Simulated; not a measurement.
# A ladder of settings on twisted Zr2CO2 MXene/1T-TaS2 bilayer, 21.79° (56 atoms), part 2 of 2

Aim: see how far forces and energy of twisted Zr2CO2 MXene/1T-TaS2 bilayer, 21.79° (56 atoms) move when the settings change, and what each change costs. A setting counts as converged where the r.m.s. difference of forces stays under 1 % of the r.m.s. force.

Kohn-Sham DFT, PBE+D4, PAW (set soft_2), plane waves.

The cell: 7 C, 14 Zr, 14 O, 7 Ta and 14 S. The levels lack spin–orbit coupling.

So far. Step 9 (Isolated slab (cell lengthened by the program)): Forces differ from the reference by 1.2 meV/Å r.m.s., 0.41 % of their size; the energy by +0.40 meV/atom. It took 4.3 min and 20 cycles; the reference's time can't be set against it, since the two runs asked for unlike analyses. Step 10 (Cutoff 200 eV): Forces differ from the reference by 106 meV/Å r.m.s., 37 % of their size, far over a tolerance of 1 %; the energy by +2254 meV/atom. The setting is coarser than the default on purpose.

### 12. What the reference run shows

The comparisons rest on this run, so its electronic structure is set out here.

Length of the force by element:

| element | coordination | atoms | mean length of the force (eV/Å) | spread | least | most |
| --- | --- | --- | --- | --- | --- | --- |
| C | all | 7 | 0.304 | 0.111 | 0.127 | 0.459 |
| O | all | 14 | 0.439 | 0.107 | 0.237 | 0.591 |
| S | all | 14 | 0.248 | 0.0927 | 0.102 | 0.450 |
| Ta | all | 7 | 0.234 | 0.0604 | 0.127 | 0.316 |
| Zr | all | 14 | 0.768 | 0.120 | 0.533 | 0.927 |

Intrinsic-atomic-orbital charges by element:

| element | coordination | atoms | mean charge (e) | spread | least | most |
| --- | --- | --- | --- | --- | --- | --- |
| C | all | 7 | -0.957 | 0.0026 | -0.960 | -0.952 |
| O | all | 14 | -0.681 | 0.0045 | -0.690 | -0.673 |
| S | all | 14 | -0.257 | 0.0103 | -0.269 | -0.239 |
| Ta | all | 7 | 0.523 | 0.0088 | 0.508 | 0.537 |
| Zr | all | 14 | 1.16 | 0.0092 | 1.14 | 1.17 |

By region:

| region | atoms | mean length of the force (eV/Å) | net charge (e) |
| --- | --- | --- | --- |
| layer 1 | 35 | 0.544 | -0.06 |
| layer 2 | 21 | 0.243 | 0.06 |

Density of states as counts of states in windows of 0.5 eV (from the Fermi level), total and the larger projections:

| from (eV) | to (eV) | total | layer 1 | Zr d | O p | S p | Ta d | C p |
| --- | --- | --- | --- | --- | --- | --- | --- | --- |
| -10 | -9.5 | 10.0 | 10.0 | 2.5 | 0.1 | 0.0 | 0.0 | 0.0 |
| -9.5 | -9 | 0.2 | 0.2 | 0.1 | 0.0 | 0.0 | 0.0 | 0.0 |
| -9 | -7.5 | 0.0 | 0.0 | 0.0 | 0.0 | 0.0 | 0.0 | 0.0 |
| -7.5 | -7 | 0.1 | 0.0 | 0.0 | 0.0 | 0.0 | 0.0 | 0.0 |
| -7 | -6.5 | 1.6 | 0.0 | 0.0 | 0.0 | 0.9 | 0.4 | 0.0 |
| -6.5 | -6 | 4.9 | 1.4 | 0.4 | 0.6 | 2.2 | 0.9 | 0.2 |
| -6 | -5.5 | 15.8 | 7.2 | 1.9 | 3.9 | 5.0 | 2.3 | 0.7 |
| -5.5 | -5 | 32.3 | 22.1 | 5.8 | 13.9 | 7.1 | 2.3 | 1.2 |
| -5 | -4.5 | 32.0 | 24.7 | 5.7 | 17.0 | 5.0 | 1.8 | 1.2 |
| -4.5 | -4 | 31.4 | 21.7 | 3.4 | 16.0 | 6.1 | 2.7 | 1.1 |
| -4 | -3.5 | 21.3 | 6.2 | 0.6 | 5.0 | 9.2 | 5.0 | 0.3 |
| -3.5 | -3 | 11.3 | 3.2 | 1.0 | 0.6 | 6.0 | 1.5 | 1.5 |
| -3 | -2.5 | 18.0 | 10.1 | 2.8 | 3.0 | 6.7 | 0.7 | 3.8 |
| -2.5 | -2 | 18.3 | 10.5 | 3.0 | 2.3 | 6.0 | 1.3 | 4.8 |
| -2 | -1.5 | 17.9 | 13.8 | 3.3 | 3.3 | 3.4 | 0.3 | 6.9 |
| -1.5 | -1 | 4.6 | 3.0 | 0.3 | 1.2 | 0.4 | 1.0 | 1.4 |
| -1 | -0.5 | 3.7 | 1.0 | 0.1 | 0.3 | 1.5 | 1.1 | 0.6 |
| -0.5 | 0 | 3.4 | 0.0 | 0.0 | 0.0 | 1.0 | 2.2 | 0.0 |
| 0 | 0.5 | 8.9 | 1.4 | 0.9 | 0.4 | 2.0 | 5.2 | 0.0 |
| 0.5 | 1 | 10.1 | 6.2 | 4.7 | 1.1 | 1.5 | 2.2 | 0.3 |
| 1 | 1.5 | 11.0 | 6.7 | 5.4 | 0.9 | 1.2 | 2.8 | 0.3 |
| 1.5 | 2 | 11.2 | 3.4 | 2.5 | 0.5 | 1.9 | 5.4 | 0.3 |
| 2 | 2.5 | 9.6 | 4.9 | 4.1 | 0.4 | 0.6 | 3.7 | 0.4 |
| 2.5 | 3 | 25.5 | 19.1 | 16.2 | 1.1 | 0.5 | 5.2 | 1.2 |

The curve was stored every 0.10 eV, coarse against its broadening of 0.08 eV, so these counts are rough.

Between -26 and -10 eV lie 60 more states.

The stored curve holds about 287 of the 455 electrons; the rest, give or take the few that broadening carries across the Fermi level, lie in deeper levels below its range.

The levels nearest the highest filled one (over half full), pooled over k-points and spins:

| level less the highest filled one (eV) | occupation |
| --- | --- |
| -0.498 | 2 |
| -0.485 | 2 |
| -0.482 | 2 |
| -0.0213 | 1.69 |
| -0.0091 | 1.54 |
| 0 | 1.40 |
| 0.0262 | 0.902 |
| 0.0264 | 0.899 |
| 0.0314 | 0.801 |
| 0.036 | 0.715 |
| 0.0473 | 0.523 |
| 0.0516 | 0.459 |

Planar average of the electrostatic potential energy along the normal, with the Fermi level as zero, after a running mean with a triangular window 4 Å wide at its base:

| height (Å) | potential energy (eV) |
| --- | --- |
| 0.0 | 4.99 |
| 0.7 | 4.99 |
| 1.3 | 4.98 |
| 2.0 | 4.98 |
| 2.5 | 4.97 |
| 3.2 | 4.93 |
| 3.8 | 4.62 |
| 4.5 | 2.98 |
| 5.1 | 0.13 |
| 5.8 | -4.93 |
| 6.3 | -8.49 |
| 7.1 | -10.53 |
| 7.8 | -10.02 |
| 8.3 | -9.78 |
| 9.0 | -10.23 |
| 9.6 | -10.54 |
| 10.3 | -8.36 |
| 10.9 | -4.87 |
| 11.6 | -0.86 |
| 12.1 | 0.13 |
| 12.8 | -1.77 |
| 13.4 | -4.97 |
| 14.1 | -8.55 |
| 14.7 | -10.42 |
| 15.4 | -10.48 |
| 16.1 | -8.04 |
| 16.6 | -5.07 |
| 17.4 | -0.77 |
| 17.9 | 1.92 |
| 18.6 | 4.06 |
| 19.2 | 4.80 |
| 19.9 | 4.98 |
| 20.5 | 5.00 |
| 21.2 | 5.00 |
| 21.7 | 5.00 |
| 22.4 | 4.99 |

ELF in the ca plane at fractional y = 0.046, with atoms of Zr and O and Ta within 0.2 Å of it. It is the smooth field of the valence electrons, not physical close to the nuclei.

Ten even steps from '0' (0.00) to '9' (0.90), each cell a mean:
```
00258888631121000478876323688887521000000000
11125786311133100134554225788999752000000000
31112442132123200001122124798999852000000000
62101211476312100011222113799999742000000000
74112322587411000356664212588887520000000000
74125653366200002799987422355543100000000000
42147885221000005998678632111100000000000000
10137888521121005995158642110000000000000000
00126888521344104997578632111000000000000000
11114776311244202799997311111100000000000000
42112442233223200468863454211100000000000000
85201212688511100023424767511100000000000000
87411114888830000001116625721100000000000000
87311214888830000001215746622110000000000000
74101322587411100012322676335532100000000000
23421221122356410023432122378886420000000000
68883121025889720023443224798999742000000000
86376111148758840012332235887899863100000000
86376111148758840001111124788899862100000000
68884233126888730001221112689998741000000000
24543676313676410134552122368775310000000000
00147888521232100478874222133321000000000000
01478778741000002689985211122100000000000000
01478668851000002689986311355543100000000000
```
Columns run along c (16.0 Å, from fractional 0.28 to 0.99 of the cell), rows up along a (8.8 Å). Atoms in or near the plane, at fractional coordinates: Zr at (0.31, 0.24), O at (0.47, 0.24), Ta at (0.67, 0.47).

Valence density in the ca plane at fractional y = 0.046, with atoms of Zr and O and Ta within 0.2 Å of it. It is the smooth field of the valence electrons, not physical close to the nuclei.

Ten steps, logarithmic in the rise over the least value, from '0' (0.0 e/Å³) to '9' (5.9 e/Å³), each cell a mean:
```
00000000000001122345654322211001234443333455
00000000000012233344444333321100123333334566
00000000000123444333333454432100112222334566
00000000000135654322234676432100112223334566
00000000000135654322335676421001233433334455
00000000000134543333444665321012355554333333
00000000000013333334544443211012566664322221
00000000000011222345554332221113565565322211
00000000000001123345554322322113566665322221
00000000000012233444443333332112456654433222
00000000000124444333334555432101234445665322
00000000000246764322235787531000123357987532
00000000000258975322246898631000012368998632
00000000000257875322246898631000112358998532
00000000000135664322335777531000122346886433
00000000000123455543333455543100123334454454
00000000000012478874322246775310122333334566
00000000000002689985322358997410112222234666
00000000000002689985322358997410112222334666
00000000000002478874322246875310112223344565
00000000000001246654443334543101123334444444
00000000000001123345554322221001234444554332
00000000000001122356665422110001345554443322
00000000000001112356765422110001345554333333
```
Columns run along c (16.0 Å, from fractional 0.04 to 0.75 of the cell), rows up along a (8.8 Å). Atoms in or near the plane, at fractional coordinates: Zr at (0.31, 0.24), O at (0.47, 0.24), Ta at (0.67, 0.47).

Mean intrinsic-atomic-orbital charges: C -0.96, O -0.68, S -0.26, Ta +0.52, Zr +1.16 e. Within 0.4 eV of the Fermi level the largest share is Ta d (63 % of the projected weight). The potential stands 5.00 eV above the Fermi level over the upper face and 4.98 eV under the lower one, a reading of the work function, with no dipole correction.

### 13. Structure statistics

Bonds and neighbours are counted at the geometry of the runs.

Normalised to the volume that the atoms fill. g(r), total and by pair (bins of 0.2 Å):

| r (Å) | total | O-O | O-S | O-Zr | O-C | O-Ta | S-S |
| --- | --- | --- | --- | --- | --- | --- | --- |
| 2.00 | 0.05 | 0.00 | 0.00 | 0.40 | 0.00 | 0.00 | 0.00 |
| 2.20 | 1.94 | 0.00 | 0.00 | 15.50 | 0.00 | 0.00 | 0.00 |
| 2.40 | 3.12 | 0.00 | 0.00 | 0.00 | 0.00 | 0.00 | 0.00 |
| 2.60 | 0.00 | 0.00 | 0.00 | 0.00 | 0.00 | 0.00 | 0.00 |
| 2.80 | 0.00 | 0.00 | 0.00 | 0.00 | 0.00 | 0.00 | 0.00 |
| 3.00 | 1.07 | 0.00 | 0.57 | 0.00 | 16.10 | 0.00 | 0.00 |
| 3.20 | 0.10 | 0.00 | 0.66 | 0.00 | 0.00 | 0.00 | 0.00 |
| 3.40 | 3.66 | 13.05 | 0.14 | 0.00 | 0.00 | 0.00 | 13.05 |
| 3.60 | 0.62 | 0.00 | 0.39 | 1.79 | 0.00 | 0.00 | 5.50 |
| 3.80 | 0.10 | 0.00 | 0.73 | 0.00 | 0.00 | 0.00 | 0.00 |
| 4.00 | 1.06 | 0.00 | 0.22 | 4.61 | 0.00 | 0.00 | 0.00 |
| 4.20 | 0.74 | 0.00 | 0.28 | 0.00 | 0.00 | 0.00 | 0.00 |
| 4.40 | 0.48 | 0.00 | 0.36 | 0.00 | 6.05 | 0.17 | 0.00 |
| 4.60 | 0.24 | 0.00 | 0.58 | 0.00 | 1.18 | 0.65 | 0.00 |
| 4.80 | 0.32 | 0.00 | 0.15 | 0.00 | 0.00 | 0.76 | 0.00 |
| 5.00 | 1.20 | 2.92 | 0.21 | 5.90 | 0.00 | 0.55 | 2.98 |
| 5.20 | 1.52 | 0.00 | 0.38 | 5.42 | 0.00 | 0.75 | 0.00 |
| 5.40 | 0.79 | 0.00 | 0.42 | 0.00 | 0.00 | 0.59 | 0.00 |
| 5.60 | 0.76 | 0.00 | 0.33 | 0.00 | 9.27 | 0.33 | 0.00 |
| 5.80 | 1.50 | 4.34 | 0.10 | 0.00 | 0.00 | 0.51 | 4.34 |
| 6.00 | 0.58 | 2.01 | 0.43 | 0.00 | 0.00 | 0.68 | 4.11 |
| 6.20 | 0.18 | 0.00 | 0.58 | 0.00 | 0.00 | 0.54 | 0.00 |
| 6.40 | 0.21 | 0.00 | 0.63 | 0.00 | 0.00 | 0.34 | 0.00 |
| 6.60 | 1.00 | 3.25 | 0.43 | 0.00 | 0.00 | 0.55 | 3.25 |
| 6.80 | 0.78 | 3.07 | 0.30 | 3.10 | 0.00 | 0.67 | 0.00 |
| 7.00 | 1.07 | 0.00 | 0.42 | 2.95 | 0.00 | 0.35 | 0.00 |
| 7.20 | 0.61 | 0.00 | 0.50 | 0.00 | 1.24 | 0.33 | 0.00 |
| 7.40 | 0.69 | 0.00 | 0.54 | 0.00 | 4.18 | 0.38 | 0.00 |

Bonds by pair of elements; cutoffs follow the first minimum of g(r), held within bounds set by covalent radii, and pairs that aren't listed don't count as bonded:

| pair A-B | cutoff (Å) | bonds | mean length (Å) | spread (Å) | shortest (Å) | B about A | A about B |
| --- | --- | --- | --- | --- | --- | --- | --- |
| O-Zr | 2.82 | 42 | 2.14 | 0.013 | 2.09 | 3 | 3 |
| S-Ta | 3.22 | 42 | 2.46 | 0.012 | 2.44 | 3 | 6 |
| Zr-C | 2.81 | 42 | 2.36 | 0.014 | 2.34 | 3 | 6 |

How many atoms have how many bonded neighbours:

| element | mean | 3 | 6 |
| --- | --- | --- | --- |
| C | 6 | 0 | 7 |
| O | 3 | 14 | 0 |
| S | 3 | 14 | 0 |
| Ta | 6 | 0 | 7 |
| Zr | 6 | 0 | 14 |

First main peaks of g(r), for some of the pairs, lie near 3.33 Å (O-O), 2.13 Å (O-Zr), 3.00 Å (O-C) and 3.33 Å (S-S). By these cutoffs all C atoms have 6, all O atoms have 3, all S atoms have 3 and all Ta atoms have 6 bonded neighbours.

A closer look about Zr23, which bears the longest force: 8 atoms, nearest first, numbered in the order of the input, with positions taken from that point.

| atom | x | y | z | distance (Å) | bonds | intrinsic-atomic-orbital charge (e) | Fx | Fy | Fz (eV/Å) |
| --- | --- | --- | --- | --- | --- | --- | --- | --- | --- |
| Zr23 | 0.00 | 0.00 | 0.00 | 0.00 | 6 | 1.16 | 0.13 | -0.28 | -0.88 |
| O25 | -1.26 | 1.45 | -0.94 | 2.13 | 3 | -0.68 | 0.04 | -0.08 | 0.37 |
| O20 | -0.63 | -1.82 | -0.95 | 2.15 | 3 | -0.69 | 0.02 | 0.02 | 0.58 |
| O35 | 1.90 | 0.36 | -0.96 | 2.16 | 3 | -0.68 | -0.08 | -0.09 | 0.58 |
| C1 | 0.65 | 1.80 | 1.35 | 2.34 | 6 | -0.96 | -0.15 | -0.05 | 0.17 |
| C31 | 1.25 | -1.48 | 1.36 | 2.37 | 6 | -0.96 | 0.16 | 0.31 | -0.10 |
| C21 | -1.90 | -0.37 | 1.39 | 2.39 | 6 | -0.96 | 0.24 | 0.02 | -0.39 |
| Zr13 | -3.14 | 1.06 | -0.02 | 3.32 | 6 | 1.16 | -0.02 | 0.54 | -0.54 |

The column of bonds counts only the pairs O-Zr within 2.82 Å, S-Ta within 3.22 Å, Zr-C within 2.81 Å; other neighbours, such as metal atoms beside each other in a compound, aren't counted, and periodic images can show an atom twice.

### 14. Results

```
free energy per atom                          : -2687.5811 eV/atom
r.m.s. force component                        : 0.283 eV/Å
potential in mid-vacuum, over the Fermi level : 4.993 eV
wall time of the 9 DFT runs                   : 19 min
```

Tightening the reference moves its forces by 0.17 % with a cutoff of 500 eV, 13 % with the k-mesh 3×3×1 and 0.41 % with cutting off the images along the normal, so it isn't converged in k-sampling. Of the other numerical variants, cutoff 200 eV (37 %) lies over 1 %. Among the changes of functional, dispersion, potentials or spin set against this reference, functional LDA (no dispersion) moves the forces most, by 202 meV/Å r.m.s. (71 %).

In the run with isolated slab (cell lengthened by the program): the potential stands 5.02 eV above the Fermi level over the upper face and 4.95 eV under the lower one, a reading of the work function. In the reference run: 14 levels are partly filled, by over 2 % (on the run's k-points): no clear gap opens at this level. Levels of broken or missing bonds inside a gap of the host would look the same. The potential stands 5.00 eV above the Fermi level over the upper face and 4.98 eV under the lower one, a reading of the work function, with no dipole correction. With the cutoffs above, all C atoms have 6, all O atoms have 3, all S atoms have 3 and all Ta atoms have 6 bonded neighbours.

Caveats: The geometry was built by rule, was displaced at random and isn't relaxed at this level: its force components are 0.28 eV/Å r.m.s.

Wall times in the study that this comes from, which may hold more runs than are used here (Zr2TaCS2O2, 56 atoms), all on 4 threads of Arm Neoverse V2, shared host:

| run | level | k-mesh | cutoff | runs | wall time |
| --- | --- | --- | --- | --- | --- |
| SCF and DOS | PBE+D4 | 2×2×1 | 420 eV | 2 | 1.9 to 4.3 min each |
| SCF and DOS | RPBE+D4 | 2×2×1 | 420 eV | 1 | 1.7 min |
| SCF and DOS | PBE | 2×2×1 | 420 eV | 1 | 98 s |
| SCF and DOS | LDA | 2×2×1 | 420 eV | 1 | 97 s |
| SCF and DOS | PBEsol+D4 | 2×2×1 | 420 eV | 1 | 96 s |
| SCF and DOS | PBE+D4 | 3×3×1 | 420 eV | 1 | 2.9 min |
| SCF and DOS | PBE+D4 | 2×2×1 | 500 eV | 1 | 2.2 min |
| SCF and DOS (altered settings) | PBE+D4 | 2×2×1 | 200 eV | 1 | 42 s |

[Logs are printed without paths, hosts, clocks, repeated set-up lines and the standing remarks that a program may print on its own settings, such as how far it seeks lower states.]

[Hosts, paths, dates, database ids (printed as entryN), source tags and the programs' standing remarks are cut or masked in the printed files.]
